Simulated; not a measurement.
# How many bands does the GW gap of TiO2 (Anatase) need?

How do accuracy and time trade against each other in G0W0 on TiO2 (Anatase)?

Main program and level: unnamed code; G0W0 on PBE, plane waves, PAW.

## (1) The starting structure

It takes space group I4_1/amd (No. 141, tetragonal). The conventional cell has a = 3.784 Å, b = 3.784 Å, c = 9.515 Å, α = 90.00°, β = 90.00°, γ = 90.00°. Nearest to Ti lie 6 O at 1.93 to 1.98 Å. Nearest to O lie 3 Ti at 1.93 to 1.98 Å. Farther neighbours and most contacts between anions are not listed.

The cell and positions come from the Crystallography Open Database and are kept as given unless a step says otherwise. The default PAW set here is soft_1. Its files were made with PBE.

## (2) 88 empty bands, screening to 69 eV

Now the one-shot GW correction: screening in the RPA, then the self-energy of the levels asked for.

input.yaml

```yaml
crystal:
  lattice:
    - [-1.8921, 1.8921, 4.7573]
    - [1.8921, -1.8921, 4.7573]
    - [1.8921, 1.8921, -4.7573]
  atoms:
    - { symbol: Ti, position: [0.0, 0.0, 0.0] }
    - { symbol: Ti, position: [0.75, 0.25, 0.5] }
    - { symbol: O, position: [0.2081, 0.2081, 0.0] }
    - { symbol: O, position: [0.9581, 0.4581, 0.5] }
    - { symbol: O, position: [0.5419, 0.0419, 0.5] }
    - { symbol: O, position: [0.7919, 0.7919, 0.0] }
kpoints:
  mp_grid: { grid: [6, 6, 6] }
hamiltonian:
  xc: pbe
  pseudopotentials: { kind: paw, paw: { folder: "./paw" } }
scf:
  occupations: { method: fixed }
gw:
  n_empty_bands: 88
  ecut_chi: 69
  qp_bands: [v2, c2]
  qp_kpoints: band_edges
  screening: { model: contour_deformation }
```

On the command line:

```
$ dft run input.yaml --threads 3 --pin off --max-ram 92160MiB --backend cuda --events-out ev --progress --plain --runs-dir out --devices 1 --max-vram 13GiB
```

Numbers of over 12 decimals in the logs are rounded to 6 here.

The program printed:

```text
GPUs: using 1 of 1 available (devices: 1).
Engine: dft, x86_64-unknown-linux-gnu
Pseudopotentials: kind: paw
Pseudopotential: Ti, paw, valence charge 12, recommended cutoff 420 eV (normal), <dir>
Pseudopotential: O, paw, valence charge 6, recommended cutoff 420 eV (normal), <dir>
Functional definition: PBE
  parameter kappa = 0.804
  parameter beta = 0.066725
  exchange = pbe_x(kappa = kappa, mu = beta*pi^2/3)
  correlation = pbe_c(beta = beta)
device memory: the entry about to start is reckoned to put 1.2 GiB on a device that reports 50.5 GiB free (of which the cap on the GPU budget leaves the run 13.0 GiB)
GPU FFT provider: cuFFT
GPU libraries: cuBLAS 13.8.2, cuFFT 12.4.0, cuSOLVER 12.3.4
Crystal: 6 atoms, lattice volume = 68.125 Å³
Basis set: ecut = 420 eV, 1315 PW (Γ)
Bands: 30, of which v1, the nominal top of the filled ones, is band 24 counted from 1 (23 counted from 0)
Symmetry: 16 space group operations
Space group: I41/amd (ITA 141), of the structure as read, at distance tolerance 4.1e-5 Å
k-points: 30 of 216
Non-local potential: Ti, projectors of the file, l = 0: 3, l = 1: 2, l = 2: 3, l = 3: 1
Non-local potential: O, projectors of the file, l = 0: 2, l = 1: 2, l = 2: 1
PAW form: soft (Blöchl's): semilocal exchange-correlation on the pseudo side does not see the compensation charge
PAW one-centre angular grid: Ti, 590 points (default); XC on 64 Gauss nodes
PAW one-centre angular grid: O, 110 points (default); XC on 64 Gauss nodes
Initial density: superposition of atomic densities (chi_scale 0.1, normalization cell, long waves kept (reshape's long-wave potential 0.00 eV rms))
Initial wavefunctions: pseudopotential atomic-orbital guess
GPU buffer pool allocated for 64000 grid points (all kernels)
GPU transforms: local potential and band sums: pruned to the plane-wave sphere, on 40×40×40
Functional: x = pbe(κ = 0.804, μ = 0.219515), c = pbe(β = 0.066725)
SCF iter   1: F=—  HF=-7277.933441 eV  |F-HF|=—  |Δ(HF+E_count)|=         —  Δρ=6.36e-2  dr2=2.96e0  ethr=3.10e-3  ⟨swp⟩=4.1  Hψ=2978  notcnv=0  defer=72
preconditioner: auto → none  [insulator: Δε(μ)=2.403 eV  Ē_g=9.848 eV  n_scr=14 (ndim 8)  ℏωp=25.4 eV  f_vac=0.000  ε∞_Penn≈7.7]
SCF iter   2: F=—  HF=-7277.724738 eV  |F-HF|=—  |Δ(HF+E_count)|=   2.09e-1  Δρ=6.16e-2  dr2=2.05e0  ethr=3.10e-3  ⟨swp⟩=2.0  Hψ=1740  notcnv=0  defer=60
SCF iter   3: F=—  HF=-7277.596903 eV  |F-HF|=—  |Δ(HF+E_count)|=   1.28e-1  Δρ=3.58e-2  dr2=9.55e-1  ethr=3.10e-3  ⟨swp⟩=2.6  Hψ=1472  notcnv=0  defer=84
SCF iter   4: F=—  HF=-7277.503864 eV  |F-HF|=—  |Δ(HF+E_count)|=   9.30e-2  Δρ=1.83e-2  dr2=2.50e-1  ethr=1.99e-3  ⟨swp⟩=2.0  Hψ=1252  notcnv=0  defer=68
SCF iter   5: F=—  HF=-7277.485743 eV  |F-HF|=—  |Δ(HF+E_count)|=   1.81e-2  Δρ=3.17e-3  dr2=7.14e-3  ethr=5.20e-4  ⟨swp⟩=2.0  Hψ=1283  notcnv=0  defer=94
SCF iter   6: F=—  HF=-7277.486377 eV  |F-HF|=—  |Δ(HF+E_count)|=   6.34e-4  Δρ=7.00e-4  dr2=3.35e-4  ethr=1.49e-5  ⟨swp⟩=2.0  Hψ=1276  notcnv=0  defer=120
SCF iter   7: F=—  HF=-7277.486359 eV  |F-HF|=—  |Δ(HF+E_count)|=   1.84e-5  Δρ=4.00e-5  dr2=4.52e-7  ethr=6.98e-7  ⟨swp⟩=2.0  Hψ=1361  notcnv=0  defer=120
SCF iter   8: F=-7277.486360 eV  HF=-7277.486359 eV  |F-HF|=1.64e-8  |Δ(HF+E_count)|=   9.29e-7  Δρ=6.41e-6  dr2=9.99e-9  ethr=2.08e-10  ⟨swp⟩=8.4  Hψ=3173  notcnv=0
SCF 1 converged in 8 iterations: F = -7277.486360 eV  dr2 = 9.99e-9
  greatest PAW one-centre occupation: 0.999 electrons in one spin orbital (limit 2), on the Ti atom at site 1 (counted from 0), in its partial waves of l = 0
device memory: the entry about to start is reckoned to put 1.3 GiB (of the 1.4 GiB reckoned in all, the device holds 0.1 GiB already) on a device that reports 50.4 GiB free (of which the cap on the GPU budget leaves the run 12.9 GiB)
NSCF: frozen V_eff on 30 k-points, pencils in batches of 32, up to order 120
the band table was solved once the SCF had ended and its energy, with any forces and stress, was formed, with the checks that follow a solve (3607 applications of the Hamiltonian). They found nothing against the state; the energy, forces and stress were not computed again (output.eigenvalues in the input reference)
device memory: the entry about to start is reckoned to put 3.5 GiB on a device that reports 50.5 GiB free (of which the cap on the GPU budget leaves the run 13.0 GiB)
NSCF: frozen V_eff on 30 k-points, pencils in batches of 32, up to order 468
G₀W₀ screening: q 1/30
[... further progress lines ...]
device memory: the entry about to start is reckoned to put 0.6 GiB on a device that reports 57.2 GiB free (of which the cap on the GPU budget leaves the run 13.0 GiB)
NSCF: frozen V_eff on 1 k-points
device memory: the entry about to start is reckoned to put 0.6 GiB on a device that reports 57.2 GiB free (of which the cap on the GPU budget leaves the run 13.0 GiB)
NSCF: frozen V_eff on 1 k-points
device memory: the entry about to start is reckoned to put 0.6 GiB on a device that reports 57.2 GiB free (of which the cap on the GPU budget leaves the run 13.0 GiB)
NSCF: frozen V_eff on 1 k-points
SCF converged after 8 iterations
Free energy (F): -7277.486360 eV
Harris-Foulkes:  -7277.486359 eV  (|F-HF|=1.64e-8)
Internal energy: -7277.486360 eV  (E = F + TS)
E sigma→0 (E₀):  -7277.486360 eV
Fermi energy:    7.218375 eV
--- Per-component energies (eV) ---
  E_band       = -458.623342
  E_kinetic    = 1233.815598
  E_local      = -3678.992220  (includes V_loc(G=0)·N_el)
  E_nonlocal   = 323.329800
  E_hartree    = 1417.838785
  E_xc         = -520.828819
  E_vxc        = -659.145508  (∫ρ·V_xc dr)
  E_paw        = -2730.456885  (= ΣΔE_a)
  E_vpaw       = -513.310074  (= ΣTr[D̂ρ^β])
  E_aug_tail   = 0.002934  (compensation charges beyond the density's cutoff)
  E_ewald      = -3322.195552
  E_smearing   = -0.000000  (= −TS)
  E_closure    = -0.000000  (closes the sum)
  Σ components = -7277.486360   (vs F -7277.486360, Δ=0.00e0)
--- Band table (eV; the first three rows and the last of 30) ---
  k-point 0: bands = [... 20 lower, 6.5065, 6.5065, 6.7912, 6.7912, 9.3879, 10.1274, 11.2674, 11.2674, ... 2 higher]
  k-point 1: bands = [... 20 lower, 5.9276, 6.0996, 6.6121, 7.0021, 10.2271, 10.3299, 10.5242, 10.9644, ... 2 higher]
  k-point 2: bands = [... 20 lower, 5.1935, 6.3150, 6.6731, 7.1513, 10.3384, 10.5988, 10.7619, 11.0926, ... 2 higher]
  k-point 29: bands = [... 20 lower, 6.0020, 6.0020, 7.1396, 7.1396, 9.7448, 9.7448, 11.0455, 11.0455, ... 2 higher]
--- G₀W₀: contour deformation, 6 samples at zero and on the imaginary axis and 2 off it, 216 q-points, 88 empty bands' worth ---
  eigenvalues of the whole cell's RPA ε∞ on this k-mesh (on a slab, of 1 + 4πα/V) = 6.1055, 6.6502, 6.6502; static W/v taken at q = 0 is 0.153398
  bands read: the sum over 112 bands ends inside a degenerate multiplet in 3 slots, whose members it reads at an even weight; the widest, k=0: bands 112 to 113 (counted from 1) at 1/2 each
  gw.qp_kpoints: band_edges: 24 of 30 stored k-points solved, in 1 pass; an edge of the gap read off the rows below is read off those points alone
    valence top: of the k-points left out ik 7 came nearest to being solved in a further pass, in band 24 (counted from 1, as in the quasiparticle table): it holds the edge there only if its correction is more favourable than any solved in that band by at least 0.490 eV; those differ by 0.127 eV
    conduction bottom: of the k-points left out ik 27 came nearest to being solved in a further pass, in band 25 (counted from 1, as in the quasiparticle table): it holds the edge there only if its correction is more favourable than any solved in that band by at least 0.891 eV; those differ by 0.169 eV
    ik  band        ε_KS         Σx   Σc(E_QP)       V_xc       Z   E_QP_lin       E_QP  E_QP is
     0    23      6.7912   -25.3257     4.9585   -20.3302  0.7103     6.7542     6.7542  root
     0    24      6.7912   -25.3257     4.9585   -20.3302  0.7103     6.7542     6.7542  root
     0    25      9.3879   -13.0768    -6.1523   -20.7944  0.7359    11.0041    10.9532  root
     0    26     10.1274   -13.4554    -6.9955   -22.1390  0.7159    11.8915    11.8154  root
     1    23      6.6121   -25.8920     4.9676   -20.8977  0.7181     6.5854     6.5854  root
     1    24      7.0021   -25.7484     4.9315   -20.8083  0.7170     6.9935     6.9935  root
     1    25     10.2271   -13.3659    -7.0448   -22.0972  0.7158    11.9903    11.9137  root
     1    26     10.3299   -14.3026    -6.0595   -21.9284  0.7172    11.9581    11.8962  root
     2    23      6.6731   -25.3374     4.9174   -20.3858  0.7121     6.6389     6.6389  root
     2    24      7.1513   -25.6958     4.9156   -20.7952  0.7146     7.1662     7.1662  root
     2    25     10.3384   -13.6309    -7.0179   -22.3616  0.7151    12.1308    12.0512  root
     2    26     10.5988   -14.7404    -6.4581   -22.8986  0.7143    12.3773    12.2989  root
     3    23      7.2184   -25.8143     4.8985   -20.9418  0.7171     7.2444     7.2444  root
     3    24      7.2184   -25.8143     4.8985   -20.9418  0.7171     7.2444     7.2444  root
     3    25     10.6223   -13.8820    -7.1177   -22.7110  0.7084    12.4197    12.3337  root
     3    26     10.6223   -13.8820    -7.1177   -22.7110  0.7084    12.4197    12.3337  root
     4    23      6.5391   -26.0109     4.5121   -21.5900  0.7245     6.6302     6.6304  root
     4    24      6.8028   -25.6576     4.9207   -20.7153  0.7167     6.7811     6.7812  root
     4    25      9.9456   -14.0536    -5.9292   -21.5364  0.7249    11.5539    11.4992  root
     4    26     10.2401   -13.4930    -6.9667   -22.1308  0.7146    11.9870    11.9112  root
     5    23      6.6134   -25.9364     4.9581   -20.9370  0.7214     6.5720     6.5721  root
     5    24      6.8516   -25.2496     4.8701   -20.3568  0.7118     6.8288     6.8288  root
     5    25     10.3093   -13.5284    -7.0100   -22.2362  0.7158    12.0849    12.0071  root
     5    26     10.4986   -14.2361    -6.6911   -22.6380  0.7170    12.2876    12.2094  root
[...]
28    23      6.6340   -25.1859     4.8082   -20.3511  0.7127     6.6074     6.6074  root
    28    24      6.6340   -25.1859     4.8082   -20.3511  0.7127     6.6074     6.6074  root
    28    25     10.2363   -13.8871    -6.4501   -21.9578  0.7193    11.9233    11.8568  root
    28    26     10.2363   -13.8871    -6.4501   -21.9578  0.7193    11.9233    11.8568  root
    29    23      7.1396   -26.1480     4.8167   -21.3832  0.7224     7.1914     7.1915  root
    29    24      7.1396   -26.1480     4.8167   -21.3832  0.7224     7.1914     7.1915  root
    29    25      9.7448   -13.2315    -6.5547   -21.4122  0.7269    11.4340    11.3708  root
    29    26      9.7448   -13.2315    -6.5547   -21.4122  0.7269    11.4340    11.3708  root
```

Run time: 33 s. Hardware: 1 × NVIDIA H100 80GB HBM3 (shared by 6 runs) with 3 threads of AMD EPYC 7R13 (Zen 3), shared host; peak memory 1.2 GiB.

This step gave:

| Quantity | Value |
| --- | --- |
| bands summed | 112 |
| RPA ε∞ on this mesh (eigenvalues) | 6.105, 6.650, 6.650 |
| plane waves in the screening matrix | 103 |
| q-points in the mesh | 216 |
| G0W0 gap on the mesh | 3.709 eV |
| k of the valence top | 0, 0, -0.5 |
| k of the conduction bottom | 0, 0, 0 |
| starting gap on the mesh | 2.170 eV |
| Z at the valence top | 0.7171 |
| Z at the conduction bottom | 0.7359 |
| least direct G0W0 gap on the computed points | 4.022 eV |

The gap on the mesh goes from 2.17 eV to 3.71 eV, a correction of +1.54 eV. Between the two edge states, bare exchange in place of the xc potential would open the gap by 12.59 eV, and correlation takes back 11.05 eV.

## (3) 250 empty bands, screening to 138 eV

Another rung: the empty bands reach about as high as the screening cutoff, so the two stay in balance.

Edit input.yaml of step 2 so:

```diff
@@ -20,4 +20,4 @@
 gw:
-  n_empty_bands: 88
-  ecut_chi: 69
+  n_empty_bands: 250
+  ecut_chi: 138
   qp_bands: [v2, c2]
```

The program printed:

```text
GPUs: using 1 of 1 available (devices: 1).
[...]
GPU FFT provider: cuFFT
GPU libraries: cuBLAS 13.8.2, cuFFT 12.4.0, cuSOLVER 12.3.4
Crystal: 6 atoms, lattice volume = 68.125 Å³
Basis set: ecut = 420 eV, 1315 PW (Γ)
Bands: 30, of which v1, the nominal top of the filled ones, is band 24 counted from 1 (23 counted from 0)
Symmetry: 16 space group operations
[...]
k-points: 30 of 216
[...]
GPU buffer pool allocated for 64000 grid points (all kernels)
[...]
SCF iter   1: F=—  HF=-7277.933441 eV  |F-HF|=—  |Δ(HF+E_count)|=         —  Δρ=6.36e-2  dr2=2.96e0  ethr=3.10e-3  ⟨swp⟩=4.1  Hψ=2978  notcnv=0  defer=72
[...]
SCF iter   8: F=-7277.486360 eV  HF=-7277.486359 eV  |F-HF|=1.64e-8  |Δ(HF+E_count)|=   9.29e-7  Δρ=6.41e-6  dr2=9.99e-9  ethr=2.08e-10  ⟨swp⟩=8.4  Hψ=3173  notcnv=0
SCF 1 converged in 8 iterations: F = -7277.486360 eV  dr2 = 9.99e-9
[...]
NSCF: frozen V_eff on 30 k-points, pencils in batches of 32, up to order 120
[...]
NSCF: frozen V_eff on 30 k-points
G₀W₀ screening: q 1/30
[... further progress lines ...]
[...]
SCF converged after 8 iterations
Free energy (F): -7277.486360 eV
[...]
Internal energy: -7277.486360 eV  (E = F + TS)
E sigma→0 (E₀):  -7277.486360 eV
Fermi energy:    7.218375 eV
[...]
--- Band table (eV; the first three rows and the last of 30) ---
  k-point 0: bands = [... 20 lower, 6.5065, 6.5065, 6.7912, 6.7912, 9.3879, 10.1274, 11.2674, 11.2674, ... 2 higher]
  k-point 1: bands = [... 20 lower, 5.9276, 6.0996, 6.6121, 7.0021, 10.2271, 10.3299, 10.5242, 10.9644, ... 2 higher]
  k-point 2: bands = [... 20 lower, 5.1935, 6.3150, 6.6731, 7.1513, 10.3384, 10.5988, 10.7619, 11.0926, ... 2 higher]
  k-point 29: bands = [... 20 lower, 6.0020, 6.0020, 7.1396, 7.1396, 9.7448, 9.7448, 11.0455, 11.0455, ... 2 higher]
[...]
0    23      6.7912   -25.3257     4.6885   -20.3302  0.7016     6.4821     6.4842  root
     0    24      6.7912   -25.3257     4.6885   -20.3302  0.7016     6.4821     6.4842  root
     0    25      9.3879   -13.0768    -6.5392   -20.7944  0.7306    10.5933    10.5663  root
     0    26     10.1274   -13.4554    -7.3979   -22.1390  0.7100    11.4543    11.4131  root
     1    23      6.6121   -25.8920     4.6651   -20.8977  0.7112     6.2806     6.2829  root
     1    24      7.0021   -25.7484     4.6396   -20.8083  0.7088     6.6997     6.7016  root
     1    25     10.2271   -13.3659    -7.4451   -22.0972  0.7101    11.5549    11.5133  root
     1    26     10.3299   -14.3026    -6.4569   -21.9284  0.7107    11.5310    11.4989  root
[...]
29    23      7.1396   -26.1480     4.5019   -21.3832  0.7145     6.8754     6.8767  root
    29    24      7.1396   -26.1480     4.5019   -21.3832  0.7145     6.8754     6.8767  root
    29    25      9.7448   -13.2315    -6.9481   -21.4122  0.7213    11.0108    10.9774  root
    29    26      9.7448   -13.2315    -6.9481   -21.4122  0.7213    11.0108    10.9774  root
```

It took 79 s on 1 × NVIDIA H100 80GB HBM3 (shared by 6 runs) with 3 threads; peak memory 1.6 GiB; 2.2 min of CPU time.

This step gave:

| Property | Result |
| --- | --- |
| bands summed | 274 |
| RPA ε∞ on this mesh (eigenvalues) | 6.020, 6.570, 6.570 |
| plane waves in the screening matrix | 253 |
| q-points in the mesh | 216 |
| G0W0 gap on the mesh | 3.614 eV |
| k of the valence top | 0, 0, -0.5 |
| k of the conduction bottom | 0, 0, 0 |
| starting gap on the mesh | 2.170 eV |
| Z at the valence top | 0.7087 |
| Z at the conduction bottom | 0.7306 |
| least direct G0W0 gap on the computed points | 3.944 eV |

Against the run with 6×6×6 mesh, 88 empty bands, screening to 69 eV, the gap moves by −0.09 eV.

## (4) 539 empty bands, screening to 230 eV

Edit input.yaml of step 3 so:

```diff
@@ -20,4 +20,4 @@
 gw:
-  n_empty_bands: 250
-  ecut_chi: 138
+  n_empty_bands: 539
+  ecut_chi: 230.0
   qp_bands: [v2, c2]
```

The program printed:

```text
GPUs: using 1 of 1 available (devices: 1).
[...]
GPU FFT provider: cuFFT
GPU libraries: cuBLAS 13.8.2, cuFFT 12.4.0, cuSOLVER 12.3.4
Crystal: 6 atoms, lattice volume = 68.125 Å³
Basis set: ecut = 420 eV, 1315 PW (Γ)
Bands: 30, of which v1, the nominal top of the filled ones, is band 24 counted from 1 (23 counted from 0)
Symmetry: 16 space group operations
[...]
k-points: 30 of 216
[...]
1    26     10.3299   -14.3026    -6.6300   -21.9284  0.7073    11.3486    11.3258  root
[...]
29    23      7.1396   -26.1480     4.2902   -21.3832  0.7100     6.6605     6.6650  root
    29    24      7.1396   -26.1480     4.2902   -21.3832  0.7100     6.6605     6.6650  root
    29    25      9.7448   -13.2315    -7.1070   -21.4122  0.7183    10.8436    10.8186  root
    29    26      9.7448   -13.2315    -7.1070   -21.4122  0.7183    10.8436    10.8186  root
[key lines of the parts left out:]
SCF converged after 8 iterations
Free energy (F): -7277.486360 eV
Fermi energy:    7.218375 eV
```

The job ended after 1.7 min (1 × NVIDIA H100 80GB HBM3 (shared by 6 runs) with 3 threads; peak memory 3.1 GiB; 2.9 min of CPU time).

Numbers from this step:

```yaml
bands_summed: 563
rpa_eps_infinity_on_this_mesh_eigenvalues: 5.992, 6.546, 6.546
plane_waves_in_the_screening_matrix: 559
g0w0_gap_on_the_mesh: 3.661 eV
k_of_the_valence_top: 0, 0, -0.5
k_of_the_conduction_bottom: 0, 0, 0
starting_gap_on_the_mesh: 2.170 eV
least_direct_g0w0_gap_on_the_computed_points: 3.997 eV
```

Against the run with 6×6×6 mesh, 250 empty bands, screening to 138 eV, the gap moves by +0.05 eV.

## (5) Changing the k mesh: 4×4×4 mesh, 250 empty bands, screening to 138 eV

A second mesh at equal bands and cutoff isolates the sampling error. Bands and cutoff differ from the step before, so it is read against an earlier run that matches them.

Edit input.yaml of step 4 so:

```diff
@@ -13,3 +13,3 @@
 kpoints:
-  mp_grid: { grid: [6, 6, 6] }
+  mp_grid: { grid: [4, 4, 4] }
 hamiltonian:
@@ -20,4 +20,4 @@
 gw:
-  n_empty_bands: 539
-  ecut_chi: 230.0
+  n_empty_bands: 250
+  ecut_chi: 138
   qp_bands: [v2, c2]
```

The program printed:

```text
GPUs: using 1 of 1 available (devices: 1).
[...]
GPU FFT provider: cuFFT
GPU libraries: cuBLAS 13.8.2, cuFFT 12.4.0, cuSOLVER 12.3.4
Crystal: 6 atoms, lattice volume = 68.125 Å³
Basis set: ecut = 420 eV, 1315 PW (Γ)
Bands: 30, of which v1, the nominal top of the filled ones, is band 24 counted from 1 (23 counted from 0)
Symmetry: 16 space group operations
[...]
k-points: 13 of 64
[...]
1    26     10.4048   -14.3458    -7.0034   -22.6634  0.7130    11.7619    11.7191  root
[...]
12    23      7.1408   -26.1959     4.5480   -21.3826  0.7131     6.8741     6.8755  root
    12    24      7.1408   -26.1959     4.5480   -21.3826  0.7131     6.8741     6.8755  root
    12    25      9.7431   -13.1826    -6.9974   -21.4126  0.7198    11.0107    10.9756  root
    12    26      9.7431   -13.1826    -6.9974   -21.4126  0.7198    11.0107    10.9756  root
[key lines of the parts left out:]
SCF converged after 8 iterations
Free energy (F): -7277.480791 eV
Fermi energy:    7.219701 eV
```

It took 33 s on 1 × NVIDIA H100 80GB HBM3 (shared by 6 runs) with 3 threads; peak memory 1.2 GiB; 34 s of CPU time.

Numbers from this step:

| Quantity | Value |
| --- | --- |
| bands summed | 274 |
| RPA ε∞ on this mesh (eigenvalues) | 6.029, 6.804, 6.804 |
| plane waves in the screening matrix | 253 |
| G0W0 gap on the mesh | 3.612 eV |
| k of the valence top | 0, 0, -0.5 |
| k of the conduction bottom | 0, 0, 0 |
| starting gap on the mesh | 2.167 eV |
| least direct G0W0 gap on the computed points | 3.927 eV |

Against the run with 6×6×6 mesh, 250 empty bands, screening to 138 eV, the gap moves by −0.003 eV.

[end of part 1 of 2]

[Paths, hosts, dates, memory and timing lines, banners, echoed tables and standing remarks are left out of the program output.]

[Logs are printed without paths, hosts, clocks, repeated set-up lines and the standing remarks that a program may print on its own settings, such as how far it seeks lower states.]

[Runs of the session that timed out or met a known fault of the program may be left out.]

[Cells called generated may have been cut or substituted from an entry of the Crystallography Open Database or the Materials Project.]

[Hosts, paths, dates, database ids (printed as entryN), source tags and the programs' standing remarks are cut or masked in the printed files.]
